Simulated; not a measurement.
# Metal on semiconductor: SiC/AlN/HfN, part 4 of 6

Aim: where the metal's Fermi level sits in the semiconductor's gap in SiC/AlN/HfN, and what the stack passes. The semiconductor is SiC zinc blende(111), undoped, with its far face capped by hydrogen, and the metal is HfN rock salt(111), with AlN zinc blende(111) between them (whole bilayers). After relaxation the nearest pair at the metal is N–Al at 2.33 Å, at a slant. The common net has a side of 3.104 Å, which strains the semiconductor by +0.2 %, the layer between by -0.2 % and the metal by -3.1 %, against typed lattice constants near PBE's. The first steps treat the bulk crystals alone.

PBE DFT, plane waves, PAW files (the session's first sound run).

So far, transmission at the Fermi level (a spin, zone mean): step 5 (the contact's transmission, atomic planes in the barrier 4 …) 2.6e-4. Also channels of the lower lead: step 5 0.00926.

### 6. T(E) from the semiconductor into the metal, atomic planes in the barrier 6, gap between the electrodes 9.16 Å

Level of this step: PBE DFT, plane waves, PAW files; ballistic transmission by layer matching between semi-infinite leads.

System of this step: SiC/AlN/HfN. The cell holds 45 atoms: 10 C, 10 Si, 12 N, 3 Al, 9 Hf and 1 H. Cell: a = 3.104 Å, b = 3.104 Å, c = 84.427 Å, α = 90.0°, β = 90.0°, γ = 120.0°. Regions: left electrode, 20 atoms (10 C and 10 Si); barrier, 6 atoms (3 N and 3 Al); right electrode, 18 atoms (9 N and 9 Hf). Vacuum lies along c.

A thicker layer between them.

input.yaml

```yaml
crystal:
  lattice:
    - [3.104, 0.0, 0.0]
    - [-1.552, 2.6881428533, 0.0]
    - [0.0, 0.0, 84.4266321827]
  atoms:
    - { symbol: C, position: [0.66666667, 0.33333333, 0.1788535159] }
    - { symbol: Si, position: [0.0, 0.0, 0.1863227339] }
    - { symbol: C, position: [0.0, 0.0, 0.2087906006] }
    - { symbol: Si, position: [0.33333333, 0.66666667, 0.2162598186] }
    - { symbol: C, position: [0.33333333, 0.66666667, 0.2387276853] }
    - { symbol: Si, position: [0.66666667, 0.33333333, 0.2461969034] }
    - { symbol: C, position: [0.66666667, 0.33333333, 0.2686647701] }
    - { symbol: Si, position: [0.0, 0.0, 0.2761339881] }
    - { symbol: C, position: [0.0, 0.0, 0.2986018548] }
    - { symbol: Si, position: [0.33333333, 0.66666667, 0.3060710728] }
    - { symbol: C, position: [0.33333333, 0.66666667, 0.3285389395] }
    - { symbol: Si, position: [0.66666667, 0.33333333, 0.3360081576] }
    - { symbol: C, position: [0.66666667, 0.33333333, 0.3584760243] }
    - { symbol: Si, position: [0.0, 0.0, 0.3659452423] }
    - { symbol: C, position: [0.0, 0.0, 0.388413109] }
    - { symbol: Si, position: [0.33333333, 0.66666667, 0.395882327] }
    - { symbol: C, position: [0.33333333, 0.66666667, 0.4183501938] }
    - { symbol: Si, position: [0.66666667, 0.33333333, 0.4258194118] }
    - { symbol: C, position: [0.66666667, 0.33333333, 0.4483749142] }
    - { symbol: Si, position: [0.0, 0.0, 0.4556426301] }
    - { symbol: "N", position: [0.0, 0.0, 0.4767650809] }
    - { symbol: Al, position: [0.33333333, 0.66666667, 0.4854006795] }
    - { symbol: "N", position: [0.33333333, 0.66666667, 0.5071017178] }
    - { symbol: Al, position: [0.66666667, 0.33333333, 0.5157916732] }
    - { symbol: "N", position: [0.66666667, 0.33333333, 0.5374735255] }
    - { symbol: Al, position: [0.0, 0.0, 0.5465193083] }
    - { symbol: "N", position: [0.33333333, 0.66666667, 0.5641290213] }
    - { symbol: Hf, position: [0.66666667, 0.33333333, 0.5786133703] }
    - { symbol: "N", position: [0.0, 0.0, 0.5934383053] }
    - { symbol: Hf, position: [0.33333333, 0.66666667, 0.6094874548] }
    - { symbol: "N", position: [0.66666667, 0.33333333, 0.6255366044] }
    - { symbol: Hf, position: [0.0, 0.0, 0.6415857539] }
    - { symbol: "N", position: [0.33333333, 0.66666667, 0.6576349034] }
    - { symbol: Hf, position: [0.66666667, 0.33333333, 0.6736840529] }
    - { symbol: "N", position: [0.0, 0.0, 0.6897332025] }
    - { symbol: Hf, position: [0.33333333, 0.66666667, 0.705782352] }
    - { symbol: "N", position: [0.66666667, 0.33333333, 0.7218315015] }
    - { symbol: Hf, position: [0.0, 0.0, 0.737880651] }
    - { symbol: "N", position: [0.33333333, 0.66666667, 0.7539298006] }
    - { symbol: Hf, position: [0.66666667, 0.33333333, 0.7699789501] }
    - { symbol: "N", position: [0.0, 0.0, 0.7860280996] }
    - { symbol: Hf, position: [0.33333333, 0.66666667, 0.8020772491] }
    - { symbol: "N", position: [0.66666667, 0.33333333, 0.8181263987] }
    - { symbol: Hf, position: [0.0, 0.0, 0.8341755482] }
    - { symbol: H, position: [0.66666667, 0.33333333, 0.1658244518] }
kpoints:
  mp_grid: { grid: [12, 12, 1] }
scf:
  occupations: { method: fermi_dirac, width: 0.1 }
  max_iter: 150
hamiltonian:
  xc: pbe
efield:
  axis: 3
  dipole_correction: true
output:
  transmission:
    kmesh: [18, 18]
    e_range: [-2.5, 2.5]
    de: 0.05
    leads: [[8, 10], [35, 37]]
  dos: { projected: true, e_range: [-6, 5], de: 0.05 }
  write_potential: true
  write_density: true
  volumetric_format: npy
```

Run with:

```bash
> dft run input.yaml --threads 4 --pin off --max-ram 12288MiB --backend cpu --events-out ev --progress --plain --runs-dir out
```

Numbers of over 12 decimals in the logs are rounded to 6 here.

The log of the run:

```text
[...]
Crystal: 45 atoms, lattice volume = 704.455 Å³
Basis set: ecut = 420 eV, 13735 PW (Γ)
Bands: 237, of which v1, the nominal top of the filled ones, is band 192 counted from 1 (191 counted from 0)
Symmetry: 6 space group operations
[...]
k-points: 19 of 144 (time reversal used)
[...]
SCF iter   1: F=—  HF=-156635.399523 eV  |F-HF|=—  |Δ(HF+E_count)|=         —  Δρ=7.40e-3  dr2=4.57e1  ethr=1.77e-3  p=-0.119 e·Å  D=-3.06e-2 V/Å  ΔV_dip=2.58 eV  dr2_dipole=8.89e0  V_vac-E_F(+/−)=5.60/3.02 eV  ⟨swp⟩=6.8  Hψ=21063  notcnv=0  defer=244
[...]
SCF iter  21: F=-156635.032336 eV  HF=-156635.032336 eV  |F-HF|=5.63e-8  |Δ(HF+E_count)|=   1.06e-8  Δρ=1.05e-6  dr2=6.05e-8  ethr=2.60e-11  p=-0.076 e·Å  D=-1.96e-2 V/Å  ΔV_dip=1.66 eV  dr2_dipole=2.35e-9  V_vac-E_F(+/−)=4.55/2.89 eV  ⟨swp⟩=21.5  Hψ=21437  notcnv=0
SCF 1 converged in 21 iterations: F = -156635.032336 eV  dr2 = 6.05e-8
[...]
transmission: 211 of 2109 steps passed
transmission: 423 of 2109 steps passed
[...]
transmission: 2109 of 2109 steps passed
[...]
SCF converged after 21 iterations
Free energy (F): -156635.032336 eV
[...]
Internal energy: -156634.815085 eV  (E = F + TS)
E sigma→0 (E₀):  -156634.923711 eV
Entropy (-TS):   -0.217250 eV (-4.828 meV/atom)
Fermi energy:    9.895853 eV
Dipole field:    D = -0.019596 V/Å  (p = -0.076288 e·Å, saw-weighted, corrected)
Work function:   Φ+ = 4.5454 eV   Φ− = 2.8909 eV
[...]
--- Band table (eV; the first three rows and the last of 19) ---
  k-point 0: bands = [... 188 lower, 9.0600, 9.4444, 9.8064, 9.9506, 9.9506, 10.2153, 10.2153, 10.2243, ... 41 higher]
  k-point 1: bands = [... 188 lower, 9.0900, 9.3966, 9.6255, 9.8982, 10.0669, 10.1501, 10.2921, 10.4086, ... 41 higher]
  k-point 2: bands = [... 188 lower, 8.5006, 8.8737, 9.3267, 9.8168, 9.9694, 10.3109, 10.5266, 10.7380, ... 41 higher]
  k-point 18: bands = [... 188 lower, 9.9759, 10.8083, 10.8477, 10.8503, 11.0100, 11.0661, 11.0713, 11.3682, ... 41 higher]
--- Transmission ---
  basis      : 73 plane waves across, 57 finite elements along
  points     : 37, standing for a mesh of 18 x 18
[...]
channels       : 9.259259e-3 a spin
[...]
slowest decay  : 0.0852 /Å at (0.4444, 0.0000)
[...]
channels       : 1.203704e0 a spin
[...]
slowest decay  : 0.3923 /Å at (0.3333, 0.3333)
  junction   : crystal 0 to crystal 1, 29.00 to 59.42 Å
    transmission   : 2.157340e-5 a spin
[...]
```

Wall time 4.9 min (4 threads of Intel Xeon Platinum 8488C (Sapphire Rapids), shared host); peak memory 5.5 GiB.

Numbers from this step:

| Property | Result |
| --- | --- |
| free energy | -156635.0323 eV |
| Fermi energy | 9.896 eV |
| transmission at the Fermi level (a spin, zone mean) | 2.16e-5 |
| potential step in the lower lead | 73.7 meV |
| potential step in the upper lead | 20.8 meV |
| work function, upper face | 4.545 eV |
| work function, lower face | 2.891 eV |
| dipole moment | -0.07629 e·Å |
| dipole field | -0.01960 V/Å |

One spin. Table of transmission, zone mean by energy, zero at the Fermi level:

```
energy (eV)  transmission, zone mean
     -2.400                   4.8e-4
     -2.200                   2.0e-4
     -2.000                   2.2e-5
     -1.800                   9.2e-5
     -1.600                        0
     -1.400                        0
     -1.200                        0
     -1.000                        0
     -0.800                        0
     -0.600                        0
     -0.400                        0
     -0.200                        0
      0.000                   2.2e-5
      0.200                   1.3e-4
      0.400                   2.6e-4
      0.600                   5.0e-4
      0.800                   8.0e-4
      1.000                  0.00103
      1.200                  0.00169
      1.400                  0.00265
      1.600                  0.00413
      1.800                  0.00587
      2.000                  0.00893
      2.200                   0.0152
      2.400                   0.0217
```

One spin. Open channels, zone mean against energy, zero at the Fermi level:

```
energy (eV)  lower lead  upper lead
      -2.50        1.17       0.287
      -2.35       0.972       0.324
      -2.25        0.75       0.324
      -2.10       0.620       0.417
      -1.95       0.472       0.417
      -1.80       0.361       0.528
      -1.70       0.287       0.565
      -1.55       0.157       0.620
      -1.40     0.00309       0.694
      -1.30           0       0.694
      -1.15           0       0.731
      -1.00           0       0.864
      -0.90           0       0.938
      -0.75           0       0.994
      -0.60           0        1.03
      -0.45           0        1.07
      -0.35           0        1.07
      -0.20           0        1.09
      -0.05           0        1.18
       0.00     0.00926        1.20
       0.05     0.00926        1.28
       0.20      0.0648        1.35
       0.35      0.0648        1.52
       0.45       0.120        1.48
       0.60       0.139         1.5
       0.75       0.176        1.56
       0.90       0.213        1.63
       1.00       0.213        1.63
       1.15       0.306        1.65
       1.30       0.343        1.52
       1.40       0.343        1.67
       1.55       0.398        1.63
       1.70       0.472        1.70
       1.80       0.528        1.69
       1.95       0.565        1.59
       2.10       0.602        1.74
       2.25       0.639        2.01
       2.35       0.713        1.94
       2.50       0.806        2.16
```

Transmission over k1 and k2. At 0.0000 eV from the Fermi level.

Ten even steps from '_' (0.00 × 1e-3) to '@' (2.33 × 1e-3):
```
____________________________________
____________________________________
____________________________________
____________________________________
____________________________________
____________________________________
____________________________________
____________________________________
@@__________________________________
____________________________________
____________________________________
____________________________________
____________________________________
____________________________________
____________________________________
____________________________________
____________________________________
@@________________@@________________
```
Columns: k1 (b1) from -0.5 to 0.444; rows upwards: k2 (b2) from -0.5 to 0.444.

Projected DOS an atom over height of the atomic layer and energy from the Fermi level. Layers: H C Si C Si C Si C Si C Si C Si C Si C Si C Si C Si N Al N Al N Al N Hf N Hf N Hf N Hf N Hf N Hf N Hf N Hf N Hf; projections on atoms miss part of the total, and the computed bands can run out at the top of the range; a column is the mean of 3 neighbouring layers, the last of those left over.

Ten even steps from '_' (0.00 states/eV) to '@' (1.47 states/eV), each cell a mean:
```
......__..______..--++==**--==
....::::::......::==##==##==**
..::::::::::::....--++--++--**
........::::::..__--**--++--++
............::::__::==--++--**
____..__..__....__::--::--::==
____________..____..--::--::==
__________________..::::::..--
__________________..::..::..::
__________________..::..::..==
____________________::......==
____________________........--
____________________......__::
........________--..________--
..--::::..::____==--________..
::==::==::--..::--==__________
::==::==--==::--::--__________
::==--==--==--==::::........__
::==--==------++::::::--::--::
::--::--::----++..--====--++==
::::::::::--::==::**##@@##@@##
::::::::::::::--..**%%@@##@@**
```
Columns: height of the atomic layer (Å) from 14.9 to 69.1 (not evenly spaced); rows upwards: energy from the Fermi level (eV) from -6 to 5.

The semiconductor's channels close between -1.40 and +0.00 eV. In the worse lead the potential repeats within 74 meV, which the program flags as too much for a lead, so a field runs through the lead, as a polar stacking gives, or the lead is short.

### 7. The contact's transmission, atomic planes in the barrier 8, gap between the electrodes 11.72 Å

System of this step: SiC/AlN/HfN. The cell holds 47 atoms: 10 C, 10 Si, 13 N, 4 Al, 9 Hf and 1 H. Its edges and angles: a = 3.104 Å, b = 3.104 Å, c = 86.991 Å, α = 90.0°, β = 90.0°, γ = 120.0°. Regions: left electrode, 20 atoms (10 C and 10 Si); barrier, 8 atoms (4 N and 4 Al); right electrode, 18 atoms (9 N and 9 Hf). Vacuum lies along c.

A thicker layer between them.

input.yaml

```yaml
crystal:
  lattice:
    - [3.104, 0.0, 0.0]
    - [-1.552, 2.6881428533, 0.0]
    - [0.0, 0.0, 86.9908216218]
  atoms:
    - { symbol: C, position: [0.66666667, 0.33333333, 0.173581531] }
    - { symbol: Si, position: [0.0, 0.0, 0.1808305822] }
    - { symbol: C, position: [0.0, 0.0, 0.2026361737] }
    - { symbol: Si, position: [0.33333333, 0.66666667, 0.2098852249] }
    - { symbol: C, position: [0.33333333, 0.66666667, 0.2316908164] }
    - { symbol: Si, position: [0.66666667, 0.33333333, 0.2389398676] }
    - { symbol: C, position: [0.66666667, 0.33333333, 0.2607454591] }
    - { symbol: Si, position: [0.0, 0.0, 0.2679945103] }
    - { symbol: C, position: [0.0, 0.0, 0.2898001018] }
    - { symbol: Si, position: [0.33333333, 0.66666667, 0.2970491531] }
    - { symbol: C, position: [0.33333333, 0.66666667, 0.3188547446] }
    - { symbol: Si, position: [0.66666667, 0.33333333, 0.3261037958] }
    - { symbol: C, position: [0.66666667, 0.33333333, 0.3479093873] }
    - { symbol: Si, position: [0.0, 0.0, 0.3551584385] }
    - { symbol: C, position: [0.0, 0.0, 0.37696403] }
    - { symbol: Si, position: [0.33333333, 0.66666667, 0.3842130812] }
    - { symbol: C, position: [0.33333333, 0.66666667, 0.4060186727] }
    - { symbol: Si, position: [0.66666667, 0.33333333, 0.4132677239] }
    - { symbol: C, position: [0.66666667, 0.33333333, 0.4351583679] }
    - { symbol: Si, position: [0.0, 0.0, 0.4422118567] }
    - { symbol: "N", position: [0.0, 0.0, 0.4627116904] }
    - { symbol: Al, position: [0.33333333, 0.66666667, 0.4710927414] }
    - { symbol: "N", position: [0.33333333, 0.66666667, 0.4921541079] }
    - { symbol: Al, position: [0.66666667, 0.33333333, 0.5005879134] }
    - { symbol: "N", position: [0.66666667, 0.33333333, 0.5216306594] }
    - { symbol: Al, position: [0.0, 0.0, 0.5300644649] }
    - { symbol: "N", position: [0.0, 0.0, 0.551107211] }
    - { symbol: Al, position: [0.33333333, 0.66666667, 0.5598863553] }
    - { symbol: "N", position: [0.66666667, 0.33333333, 0.5769769947] }
    - { symbol: Hf, position: [0.0, 0.0, 0.591034395] }
    - { symbol: "N", position: [0.33333333, 0.66666667, 0.6054223421] }
    - { symbol: Hf, position: [0.66666667, 0.33333333, 0.620998418] }
    - { symbol: "N", position: [0.0, 0.0, 0.636574494] }
    - { symbol: Hf, position: [0.33333333, 0.66666667, 0.6521505699] }
    - { symbol: "N", position: [0.66666667, 0.33333333, 0.6677266458] }
    - { symbol: Hf, position: [0.0, 0.0, 0.6833027218] }
    - { symbol: "N", position: [0.33333333, 0.66666667, 0.6988787977] }
    - { symbol: Hf, position: [0.66666667, 0.33333333, 0.7144548737] }
    - { symbol: "N", position: [0.0, 0.0, 0.7300309496] }
    - { symbol: Hf, position: [0.33333333, 0.66666667, 0.7456070255] }
    - { symbol: "N", position: [0.66666667, 0.33333333, 0.7611831015] }
    - { symbol: Hf, position: [0.0, 0.0, 0.7767591774] }
    - { symbol: "N", position: [0.33333333, 0.66666667, 0.7923352534] }
    - { symbol: Hf, position: [0.66666667, 0.33333333, 0.8079113293] }
    - { symbol: "N", position: [0.0, 0.0, 0.8234874053] }
    - { symbol: Hf, position: [0.33333333, 0.66666667, 0.8390634812] }
    - { symbol: H, position: [0.66666667, 0.33333333, 0.1609365188] }
kpoints:
  mp_grid: { grid: [12, 12, 1] }
scf:
  occupations: { method: fermi_dirac, width: 0.1 }
  max_iter: 150
hamiltonian:
  xc: pbe
efield:
  axis: 3
  dipole_correction: true
output:
  transmission:
    kmesh: [18, 18]
    e_range: [-2.5, 2.5]
    de: 0.05
    leads: [[8, 10], [37, 39]]
  dos: { projected: true, e_range: [-6, 5], de: 0.05 }
  write_potential: true
  write_density: true
  volumetric_format: npy
```

The log of the run:

```text
[...]
Crystal: 47 atoms, lattice volume = 725.851 Å³
Basis set: ecut = 420 eV, 14127 PW (Γ)
Bands: 243, of which v1, the nominal top of the filled ones, is band 196 counted from 1 (195 counted from 0)
Symmetry: 6 space group operations
[...]
k-points: 19 of 144 (time reversal used)
[...]
points     : 37, standing for a mesh of 18 x 18
[...]
channels       : 9.259259e-3 a spin
[...]
slowest decay  : 0.0843 /Å at (0.4444, 0.0000)
[...]
channels       : 1.203704e0 a spin
[...]
slowest decay  : 0.3924 /Å at (0.3333, 0.3333)
  junction   : crystal 0 to crystal 1, 29.00 to 61.99 Å
    transmission   : 6.358487e-6 a spin
[...]
[key lines of the parts left out:]
SCF converged after 21 iterations
Free energy (F): -157559.142984 eV
Fermi energy:    9.871082 eV
Dipole field:    D = -0.019006 V/Å  (p = -0.076240 e·Å, saw-weighted, corrected)
Work function:   Φ+ = 4.5429 eV   Φ− = 2.8896 eV
```

Wall time 5.1 min (4 threads); peak memory 5.8 GiB; 20 min of CPU time.

The semiconductor's channels close between -1.40 and +0.00 eV. In the worse lead the potential repeats within 74 meV, which the program flags as too much for a lead, so a field runs through the lead, as a polar stacking gives, or the lead is short.

### 8. Comparing the runs

Times are for 4 threads of Intel Xeon Platinum 8488C (Sapphire Rapids), shared host. The series side by side:

```
no.  gap between the electrodes (Å)  potential step in the lower lead (meV)     time  memory (GiB)
  1                            6.59                                    66.3  4.5 min           5.2
  2                            9.16                                    73.7  4.9 min           5.5
  3                           11.72                                    73.8  5.1 min           5.8
```

The runs together. The transmission, zone mean by energy, zero at the Fermi level:

```
energy (eV)     6.59     9.16    11.72
      -2.50  0.00859  0.00233  0.00202
      -2.35  0.00156   2.8e-4  0.00299
      -2.25  0.00199   9.4e-5   1.3e-4
      -2.10  0.00139   1.2e-4   3.5e-5
      -1.95   1.5e-4   1.4e-5   4.8e-6
      -1.80   3.7e-5   9.2e-5   4.4e-7
      -1.70   6.3e-6   3.1e-6   1.1e-7
      -1.55        0        0        0
      -1.40        0        0        0
      -1.30        0        0        0
      -1.15        0        0        0
      -1.00        0        0        0
      -0.90        0        0        0
      -0.75        0        0        0
      -0.60        0        0        0
      -0.45        0        0        0
      -0.35        0        0        0
      -0.20        0        0        0
      -0.05        0        0        0
       0.00   2.6e-4   2.2e-5   6.4e-6
       0.05   2.6e-4   2.9e-5   9.2e-6
       0.20   6.3e-4   1.3e-4   4.3e-5
       0.35  0.00156   2.5e-4   8.9e-5
       0.45  0.00193   3.4e-4   1.2e-4
       0.60  0.00254   5.0e-4   1.9e-4
       0.75  0.00493   7.5e-4   3.0e-4
       0.90  0.00441   9.0e-4   4.0e-4
       1.00  0.00497  0.00103   4.9e-4
       1.15  0.00848  0.00158   7.6e-4
       1.30  0.00823  0.00200  0.00114
       1.40   0.0115  0.00265  0.00159
       1.55   0.0113  0.00347  0.00244
       1.70   0.0166  0.00466  0.00338
       1.80   0.0195  0.00587  0.00408
       1.95   0.0247  0.00848  0.00521
       2.10   0.0255   0.0108  0.00608
       2.25   0.0401   0.0193   0.0115
       2.35   0.0373   0.0207   0.0125
       2.50   0.0587   0.0281   0.0163
```

(Continued in part 5 of 6.)

[Logs are printed without paths, hosts, clocks, repeated set-up lines and the standing remarks that a program may print on its own settings, such as how far it seeks lower states.]

[Hosts, paths, dates, database ids (printed as entryN), source tags and the programs' standing remarks are cut or masked in the printed files.]
